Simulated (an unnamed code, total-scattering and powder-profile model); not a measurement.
# Cell from a noisy scan: AlGePb

Simulated profile: kinematic lines, pseudo-Voigt shape with a Gaussian part from the instrument and a Lorentzian part 0.9λ/(D cos θ) + 4ε tan θ from the sample; no absorption or asymmetry.

Set-up: Cu Kα1+Kα2 X-rays, λ = 1.5406 Å (Kα1); 5° to 95° in steps of 0.013°; instrument width H² = U tan²θ + V tan θ + W with U = 0.0282, V = -0.00278, W = 0.00775 deg²; strongest peak 10000 counts, Poisson noise, background 0.5 % of it at low angle. The phase is pure AlGePb. A made-up structure: cell and coordinates come from a PBEsol relaxation of a made-up starting structure. Peaks picked from the smoothed scan:

```csv
2θ (°),height,FWHM (°)
19.973,9.4,0.114
23.947,42.8,0.125
31.368,100.0,0.148
40.572,9.9,0.178
42.094,26.1,0.183
47.008,4.1,0.188
47.651,9.1,0.196
49.003,4.3,0.200
53.421,15.1,0.228
59.890,13.7,0.246
65.438,2.7,0.175
66.535,2.5,0.168
68.076,5.6,0.182
70.242,10.2,0.184
76.932,2.4,0.176
78.384,0.7,0.188
80.909,2.3,0.201
83.375,2.5,0.213
87.823,0.5,0.168
90.823,2.5,0.240
91.852,1.2,0.223
92.687,0.9,0.189
```

Picked widths are read at half the prominence, so those of peaks with close neighbours or at the end of the range are artefacts. Each line has a Kα2 partner, which isn't picked apart here.

**Task.** Index the well-separated peaks and refine the cell.

On hexagonal axes (1/d² = 4(h² + hk + k²)/(3a²) + l²/c²) the peaks free of neighbours at other d are 19.973° = 001, 23.947° = 100, 31.368° = 101, 40.572° = 002, 42.094° = 110, 47.008° = 111, 47.651° = 102, 49.003° = 200, 53.421° = 201, 59.890° = 112, 65.438° = 202, 66.535° = 210, 68.076° = 103, 70.242° = 211, 76.932° = 300, 83.375° = 203, 90.823° = 302, 91.852° = 220. Least squares on the picked positions gives a = 4.2894 Å, c = 4.4443 Å, r.m.s. 0.0077° in 2θ. The other picked peaks are weak, overlap or lie at the end of the range, and are left out of the fit. Where Kα1 and Kα2 aren't resolved the maximum lies above the Kα1 position, which biases the cell low.

The simulation used a = 4.2897 Å, c = 4.4441 Å in P-6m2, with microstrain 0.0002; 24 lines above 0.2 % of the strongest lie in the range and 22 maxima were picked. The fitted edges miss the true ones by up to 0.0003 Å.

In the true structure no condition holds for general hkl: the lattice is primitive. The space group sets no further condition on zones or rows. Absences alone leave P3, P-3, P312, P321, P3m1, P31m, P-31m, P-3m1, P6, P-6, P6/m, P622, P6mm, P-6m2, P-62m and P6/mmm; intensities must choose among them.

Run time: 23 s on 4 threads of Intel Xeon Platinum 8259CL at 2.50GHz (Skylake/Cascade Lake), shared host (unnamed code, cell relaxation, PBEsol, AlGePb, 3 atoms, k-mesh 8×8×6, cutoff 420 eV).

[Logs are printed without paths, hosts, clocks, repeated set-up lines and the standing remarks that a program may print on its own settings, such as how far it seeks lower states.]

[A formula made up here can match a known compound.]
